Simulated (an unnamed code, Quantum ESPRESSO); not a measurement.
# Charging Cu(111), 5 layers, part 3 of 5

Aim: potential against charge for Cu(111), 5 layers facing a metal electrode, and the capacitance that follows.

Quantum ESPRESSO 7.5; plane-wave DFT, PBE, GBRV ultrasoft pseudopotentials; geometry by the unnamed code with PAW datasets.

So far. Step 3 (SCF with pw.x: charge -0.0169 e): Inside the slab this potential holds the local part of the pseudopotentials, which can be repulsive at the nuclei; only its value in the vacuum has a meaning of its own. Step 3 (SCF with pw.x: charge -0.0169 e): Gauss's law asks for a slope of 180.95 q/A = -0.542 eV/Å in the gap; the run gives -0.537.

### 4. Ground state: charge -0.0085 e

The charge is stepped; where the run before has converged, its density is the start.

q1.in

```
&control
  prefix = 'q1'
  outdir = './out'
  pseudo_dir = './pseudo'
  calculation = 'scf'
  tprnfor = .true.
/
&system
  ibrav = 0
  nat = 5
  ntyp = 1
  ecutwfc = 40
  ecutrho = 200
  occupations = 'smearing'
  smearing = 'mv'
  degauss = 0.02
  assume_isolated = 'esm'
  esm_bc = 'bc3'
  tot_charge = -0.0085
/
&electrons
  conv_thr = 1e-08
  mixing_beta = 0.4
  electron_maxstep = 120
  mixing_mode = 'local-TF'
  startingpot = 'file'
/
ATOMIC_SPECIES
  Cu  63.5460  cu_pbe_v1.2.uspp.F.UPF
CELL_PARAMETERS angstrom
  2.55265548011376 0.00000000002887 0.00000000000000
  1.27632774003188 2.21066449290251 0.00000000000000
  0.00000000000000 0.00000000000000 23.33693788710000
ATOMIC_POSITIONS crystal
  Cu  0.666666666667 0.666666666667 -0.071494767323
  Cu  0.000000000000 0.000000000000 0.017815770477
  Cu  0.333333333333 0.333333333333 0.107126308177
  Cu  0.666666666667 0.666666666667 0.196436845877
  Cu  0.000000000000 0.000000000000 0.285747383677
K_POINTS automatic
  12 12 1 0 0 0
```

Command:

```bash
$ cp -r out/q0.save out/q1.save
$ OMP_NUM_THREADS=1 mpirun -n 4 pw.x -nk 4 -in q1.in > q1.out
```

Output:

```text
[banner, memory and clock lines left out]
Program PWSCF v.7.5 starts
[...]
Message from routine setup:
[...]
number of electrons       =        95.01
     number of Kohn-Sham states=           57
     kinetic-energy cutoff     =      40.0000  Ry
     charge density cutoff     =     200.0000  Ry
[...]
number of k points=    19  Marzari-Vanderbilt smearing, width (Ry)=  0.0200
[...]
Dense  grid:    42403 G-vectors     FFT dimensions: (  24,  24, 200)
[...]
The initial density is read from file :
[...]
negative rho (up, down):  6.014E-05 0.000E+00
     Starting wfcs are   65 randomized atomic wfcs
[...]
negative rho (up, down):  6.695E-05 0.000E+00
[...]
estimated scf accuracy    <       0.54626348 Ry
[...]
negative rho (up, down):  1.312E-04 0.000E+00
[...]
estimated scf accuracy    <       0.11211509 Ry
[...]
negative rho (up, down):  5.495E-05 0.000E+00
[...]
estimated scf accuracy    <       0.00327064 Ry
[...]
negative rho (up, down):  1.561E-06 0.000E+00
[...]
estimated scf accuracy    <       0.00277295 Ry
[...]
negative rho (up, down):  8.897E-08 0.000E+00
[...]
estimated scf accuracy    <       0.00166738 Ry
[...]
negative rho (up, down):  3.320E-08 0.000E+00
[...]
estimated scf accuracy    <       0.00017744 Ry
[...]
negative rho (up, down):  3.484E-08 0.000E+00
[...]
estimated scf accuracy    <       0.00016535 Ry
[...]
negative rho (up, down):  4.144E-08 0.000E+00
[...]
estimated scf accuracy    <       0.00009799 Ry
[...]
negative rho (up, down):  7.533E-08 0.000E+00
[...]
estimated scf accuracy    <       0.00008171 Ry
[...]
negative rho (up, down):  3.168E-06 0.000E+00
[...]
estimated scf accuracy    <       0.00004913 Ry
[...]
negative rho (up, down):  3.422E-05 0.000E+00
[...]
estimated scf accuracy    <       0.00001014 Ry
[...]
negative rho (up, down):  5.130E-05 0.000E+00
[...]
estimated scf accuracy    <       0.00000433 Ry
[...]
negative rho (up, down):  5.914E-05 0.000E+00
[...]
estimated scf accuracy    <       0.00000299 Ry
[...]
negative rho (up, down):  5.317E-05 0.000E+00
[...]
estimated scf accuracy    <       0.00000076 Ry
[...]
negative rho (up, down):  5.532E-05 0.000E+00
[...]
estimated scf accuracy    <       0.00000020 Ry
[...]
negative rho (up, down):  5.494E-05 0.000E+00
[...]
estimated scf accuracy    <       0.00000008 Ry
[...]
negative rho (up, down):  6.090E-05 0.000E+00
[...]
estimated scf accuracy    <       0.00000006 Ry
[...]
negative rho (up, down):  6.325E-05 0.000E+00
[...]
the Fermi energy is    -3.8500 ev
!    total energy              =   -2018.84547146 Ry
     estimated scf accuracy    <          4.9E-09 Ry
     smearing contrib. (-TS)   =      -0.00017128 Ry
     internal energy E=F+TS    =   -2018.84530018 Ry
[...]
one-electron contribution = -160013.73365726 Ry
     hartree contribution      =   79995.16870993 Ry
     xc contribution           =    -193.97614888 Ry
     ewald contribution        =   78193.69579603 Ry
     convergence has been achieved in  18 iterations
     negative rho (up, down):  6.325E-05 0.000E+00
[...]
Total force =     0.001166     Total SCF correction =     0.000968
[...]
```

Hardware: 4 MPI ranks of Arm Neoverse V2, shared host.

Read from the output:

* Fermi energy: -3.85 eV
* vacuum line at the lower end of the cell, over the Fermi level: 4.783 eV
* slope of the potential above: -0.2697 eV/Å
* vacuum line at the upper end of the cell, over the Fermi level: 3.851 eV

The electrode's potential over the Fermi level goes from 2.956 to 3.851 eV, the far face's from 4.777 to 4.783 eV.

### 5. SCF with pw.x

q2.in is the input of step 4 with these lines changed:

```diff
@@ -1,3 +1,3 @@
 &control
-  prefix = 'q1'
+  prefix = 'q2'
   outdir = './out'
@@ -18,3 +18,3 @@
   esm_bc = 'bc3'
-  tot_charge = -0.0085
+  tot_charge = 0.0
 /
```

Command:

```bash
$ cp -r out/q1.save out/q2.save
$ OMP_NUM_THREADS=1 mpirun -n 4 pw.x -nk 4 -in q2.in > q2.out
```

Output:

```text
[banner, memory and clock lines left out]
Program PWSCF v.7.5 starts
[...]
Message from routine setup:
[...]
number of electrons       =        95.00
     number of Kohn-Sham states=           58
     kinetic-energy cutoff     =      40.0000  Ry
     charge density cutoff     =     200.0000  Ry
[...]
number of k points=    19  Marzari-Vanderbilt smearing, width (Ry)=  0.0200
[...]
Dense  grid:    42403 G-vectors     FFT dimensions: (  24,  24, 200)
[...]
The initial density is read from file :
[...]
negative rho (up, down):  6.325E-05 0.000E+00
     Starting wfcs are   65 randomized atomic wfcs
[...]
negative rho (up, down):  6.645E-05 0.000E+00
[...]
estimated scf accuracy    <       0.54920042 Ry
[...]
negative rho (up, down):  2.168E-04 0.000E+00
[...]
estimated scf accuracy    <       0.11323581 Ry
[...]
negative rho (up, down):  1.493E-04 0.000E+00
[...]
estimated scf accuracy    <       0.00470746 Ry
[...]
negative rho (up, down):  8.123E-06 0.000E+00
[...]
estimated scf accuracy    <       0.00279258 Ry
[...]
negative rho (up, down):  1.451E-07 0.000E+00
[...]
estimated scf accuracy    <       0.00163656 Ry
[...]
negative rho (up, down):  5.889E-08 0.000E+00
[...]
estimated scf accuracy    <       0.00034511 Ry
[...]
negative rho (up, down):  5.811E-08 0.000E+00
[...]
estimated scf accuracy    <       0.00014049 Ry
[...]
negative rho (up, down):  6.181E-08 0.000E+00
[...]
estimated scf accuracy    <       0.00007303 Ry
[...]
negative rho (up, down):  1.027E-07 0.000E+00
[...]
estimated scf accuracy    <       0.00007115 Ry
[...]
negative rho (up, down):  2.998E-07 0.000E+00
[...]
estimated scf accuracy    <       0.00004904 Ry
[...]
negative rho (up, down):  4.871E-06 0.000E+00
[...]
estimated scf accuracy    <       0.00002994 Ry
[...]
negative rho (up, down):  6.633E-05 0.000E+00
[...]
estimated scf accuracy    <       0.00000736 Ry
[...]
negative rho (up, down):  5.755E-05 0.000E+00
[...]
estimated scf accuracy    <       0.00000499 Ry
[...]
negative rho (up, down):  6.573E-05 0.000E+00
[...]
estimated scf accuracy    <       0.00000232 Ry
[...]
negative rho (up, down):  5.971E-05 0.000E+00
[...]
estimated scf accuracy    <       0.00000059 Ry
[...]
negative rho (up, down):  6.110E-05 0.000E+00
[...]
estimated scf accuracy    <       0.00000003 Ry
[...]
negative rho (up, down):  5.863E-05 0.000E+00
[...]
estimated scf accuracy    <       0.00000005 Ry
[...]
negative rho (up, down):  6.420E-05 0.000E+00
[...]
estimated scf accuracy    <       0.00000001 Ry
[...]
negative rho (up, down):  6.623E-05 0.000E+00
[...]
the Fermi energy is    -4.7756 ev
!    total energy              =   -2018.84204263 Ry
     estimated scf accuracy    <          7.8E-09 Ry
     smearing contrib. (-TS)   =      -0.00011432 Ry
     internal energy E=F+TS    =   -2018.84192831 Ry
[...]
one-electron contribution = -160007.27906582 Ry
     hartree contribution      =   79988.71469413 Ry
     xc contribution           =    -193.97335265 Ry
     ewald contribution        =   78193.69579603 Ry
     convergence has been achieved in  19 iterations
     negative rho (up, down):  6.623E-05 0.000E+00
[...]
Total force =     0.001139     Total SCF correction =     0.001049
[...]
```

This step gave:

```
Fermi energy                                                   : -4.776 eV
vacuum line at the lower end of the cell, over the Fermi level : 4.784 eV
slope of the potential above                                   : 0.001365 eV/Å
vacuum line at the upper end of the cell, over the Fermi level : 4.776 eV
```

The run needed 19 iterations to bring the estimated error under 1e-08 Ry.

The electrode's potential over the Fermi level goes from 3.851 to 4.776 eV, the far face's from 4.783 to 4.784 eV.

### 6. Self-consistent run: charge 0.0085 e

q3.in is the input of step 5 with these lines changed:

```diff
@@ -1,3 +1,3 @@
 &control
-  prefix = 'q2'
+  prefix = 'q3'
   outdir = './out'
@@ -18,3 +18,3 @@
   esm_bc = 'bc3'
-  tot_charge = 0.0
+  tot_charge = 0.0085
 /
```

Command:

```bash
$ cp -r out/q2.save out/q3.save
$ OMP_NUM_THREADS=1 mpirun -n 4 pw.x -nk 4 -in q3.in > q3.out
```

Output:

```text
[banner, memory and clock lines left out]
Program PWSCF v.7.5 starts
[...]
Message from routine setup:
[...]
number of electrons       =        94.99
     number of Kohn-Sham states=           57
     kinetic-energy cutoff     =      40.0000  Ry
     charge density cutoff     =     200.0000  Ry
[...]
number of k points=    19  Marzari-Vanderbilt smearing, width (Ry)=  0.0200
[...]
Dense  grid:    42403 G-vectors     FFT dimensions: (  24,  24, 200)
[...]
The initial density is read from file :
[...]
negative rho (up, down):  6.623E-05 0.000E+00
     Starting wfcs are   65 randomized atomic wfcs
[...]
negative rho (up, down):  6.841E-05 0.000E+00
[...]
estimated scf accuracy    <       0.54378118 Ry
[...]
negative rho (up, down):  2.257E-04 0.000E+00
[...]
estimated scf accuracy    <       0.11300078 Ry
[...]
negative rho (up, down):  1.615E-04 0.000E+00
[...]
estimated scf accuracy    <       0.00487949 Ry
[...]
negative rho (up, down):  1.149E-05 0.000E+00
[...]
estimated scf accuracy    <       0.00273358 Ry
[...]
negative rho (up, down):  2.770E-07 0.000E+00
[...]
estimated scf accuracy    <       0.00147773 Ry
[...]
negative rho (up, down):  7.053E-08 0.000E+00
[...]
estimated scf accuracy    <       0.00040479 Ry
[...]
negative rho (up, down):  5.659E-08 0.000E+00
[...]
estimated scf accuracy    <       0.00013295 Ry
[...]
negative rho (up, down):  6.668E-08 0.000E+00
[...]
estimated scf accuracy    <       0.00007765 Ry
[...]
negative rho (up, down):  1.177E-07 0.000E+00
[...]
estimated scf accuracy    <       0.00006203 Ry
[...]
negative rho (up, down):  4.052E-07 0.000E+00
[...]
estimated scf accuracy    <       0.00004224 Ry
[...]
negative rho (up, down):  6.316E-06 0.000E+00
[...]
estimated scf accuracy    <       0.00002504 Ry
[...]
negative rho (up, down):  6.935E-05 0.000E+00
[...]
estimated scf accuracy    <       0.00000509 Ry
[...]
negative rho (up, down):  4.493E-05 0.000E+00
[...]
estimated scf accuracy    <       0.00000688 Ry
[...]
negative rho (up, down):  6.366E-05 0.000E+00
[...]
estimated scf accuracy    <       0.00000157 Ry
[...]
negative rho (up, down):  6.232E-05 0.000E+00
[...]
estimated scf accuracy    <       0.00000037 Ry
[...]
negative rho (up, down):  6.144E-05 0.000E+00
[...]
estimated scf accuracy    <       0.00000005 Ry
[...]
negative rho (up, down):  6.614E-05 0.000E+00
[...]
estimated scf accuracy    <       0.00000002 Ry
[...]
negative rho (up, down):  6.903E-05 0.000E+00
[...]
the Fermi energy is    -5.7163 ev
!    total energy              =   -2018.83829434 Ry
     estimated scf accuracy    <          2.3E-09 Ry
     smearing contrib. (-TS)   =      -0.00006016 Ry
     internal energy E=F+TS    =   -2018.83823418 Ry
[...]
one-electron contribution = -160000.68797548 Ry
     hartree contribution      =   79982.12438878 Ry
     xc contribution           =    -193.97044351 Ry
     ewald contribution        =   78193.69579603 Ry
     convergence has been achieved in  18 iterations
     negative rho (up, down):  6.903E-05 0.000E+00
[...]
Total force =     0.000641     Total SCF correction =     0.000492
[...]
```

Numbers from this step:

```
Fermi energy                                                   : -5.716 eV
vacuum line at the lower end of the cell, over the Fermi level : 4.783 eV
slope of the potential above                                   : 0.2726 eV/Å
vacuum line at the upper end of the cell, over the Fermi level : 5.716 eV
```

The electrode's potential over the Fermi level goes from 4.776 to 5.716 eV, the far face's from 4.784 to 4.783 eV.

### 7. Ground state: charge 0.0169 e

q4.in is the input of step 6 with these lines changed:

```diff
@@ -1,3 +1,3 @@
 &control
-  prefix = 'q3'
+  prefix = 'q4'
   outdir = './out'
@@ -18,3 +18,3 @@
   esm_bc = 'bc3'
-  tot_charge = 0.0085
+  tot_charge = 0.0169
 /
```

Command:

```bash
$ cp -r out/q3.save out/q4.save
$ OMP_NUM_THREADS=1 mpirun -n 4 pw.x -nk 4 -in q4.in > q4.out
```

Output:

```text
[banner, memory and clock lines left out]
Program PWSCF v.7.5 starts
[...]
Message from routine setup:
[...]
number of electrons       =        94.98
     number of Kohn-Sham states=           57
     kinetic-energy cutoff     =      40.0000  Ry
     charge density cutoff     =     200.0000  Ry
[...]
number of k points=    19  Marzari-Vanderbilt smearing, width (Ry)=  0.0200
[...]
Dense  grid:    42403 G-vectors     FFT dimensions: (  24,  24, 200)
[...]
The initial density is read from file :
[...]
negative rho (up, down):  6.903E-05 0.000E+00
     Starting wfcs are   65 randomized atomic wfcs
[...]
negative rho (up, down):  6.570E-05 0.000E+00
[...]
estimated scf accuracy    <       0.52866886 Ry
[...]
negative rho (up, down):  9.263E-05 0.000E+00
[...]
estimated scf accuracy    <       0.10997111 Ry
[...]
negative rho (up, down):  4.293E-05 0.000E+00
[...]
estimated scf accuracy    <       0.00291446 Ry
[...]
negative rho (up, down):  4.139E-06 0.000E+00
[...]
estimated scf accuracy    <       0.00176185 Ry
[...]
negative rho (up, down):  2.604E-07 0.000E+00
[...]
estimated scf accuracy    <       0.00161912 Ry
[...]
negative rho (up, down):  1.237E-07 0.000E+00
[...]
estimated scf accuracy    <       0.00018480 Ry
[...]
negative rho (up, down):  1.263E-07 0.000E+00
[...]
estimated scf accuracy    <       0.00004514 Ry
[...]
negative rho (up, down):  1.254E-07 0.000E+00
[...]
estimated scf accuracy    <       0.00004730 Ry
[...]
negative rho (up, down):  2.177E-07 0.000E+00
[...]
estimated scf accuracy    <       0.00008653 Ry
[...]
negative rho (up, down):  3.716E-07 0.000E+00
[...]
estimated scf accuracy    <       0.00007300 Ry
[...]
negative rho (up, down):  2.378E-06 0.000E+00
[...]
estimated scf accuracy    <       0.00004250 Ry
[...]
negative rho (up, down):  5.909E-05 0.000E+00
[...]
estimated scf accuracy    <       0.00000393 Ry
[...]
negative rho (up, down):  4.212E-05 0.000E+00
[...]
estimated scf accuracy    <       0.00001301 Ry
[...]
negative rho (up, down):  5.957E-05 0.000E+00
[...]
estimated scf accuracy    <       0.00000175 Ry
[...]
negative rho (up, down):  6.003E-05 0.000E+00
[...]
estimated scf accuracy    <       0.00000029 Ry
[...]
negative rho (up, down):  6.100E-05 0.000E+00
[...]
estimated scf accuracy    <       0.00000020 Ry
[...]
negative rho (up, down):  6.706E-05 0.000E+00
[...]
estimated scf accuracy    <       0.00000012 Ry
[...]
negative rho (up, down):  7.154E-05 0.000E+00
[...]
the Fermi energy is    -6.6596 ev
!    total energy              =   -2018.83416904 Ry
     estimated scf accuracy    <          7.5E-09 Ry
     smearing contrib. (-TS)   =      -0.00000950 Ry
     internal energy E=F+TS    =   -2018.83415954 Ry
[...]
one-electron contribution = -159994.12680768 Ry
     hartree contribution      =   79975.56431990 Ry
     xc contribution           =    -193.96746779 Ry
     ewald contribution        =   78193.69579603 Ry
     convergence has been achieved in  18 iterations
     negative rho (up, down):  7.154E-05 0.000E+00
[...]
Total force =     0.001014     Total SCF correction =     0.001442
[...]
```

Hardware: 4 MPI ranks.

Read from the output:

```
Fermi energy                                                   : -6.660 eV
vacuum line at the lower end of the cell, over the Fermi level : 4.792 eV
slope of the potential above                                   : 0.5409 eV/Å
vacuum line at the upper end of the cell, over the Fermi level : 6.659 eV
```

The electrode's potential over the Fermi level goes from 5.716 to 6.659 eV, the far face's from 4.783 to 4.792 eV.

(Part 3 of 5 ends here.)

[Logs are printed without paths, hosts, clocks, repeated set-up lines and the standing remarks that a program may print on its own settings, such as how far it seeks lower states.]

[Hosts, paths, dates, database ids (printed as entryN), source tags and the programs' standing remarks are cut or masked in the printed files.]

[Maps of the electrostatic potential energy from the unnamed code leave out the sawtooth potential of an applied field or a dipole correction, so their vacuum need not be flat; planar profiles and work functions include it.]
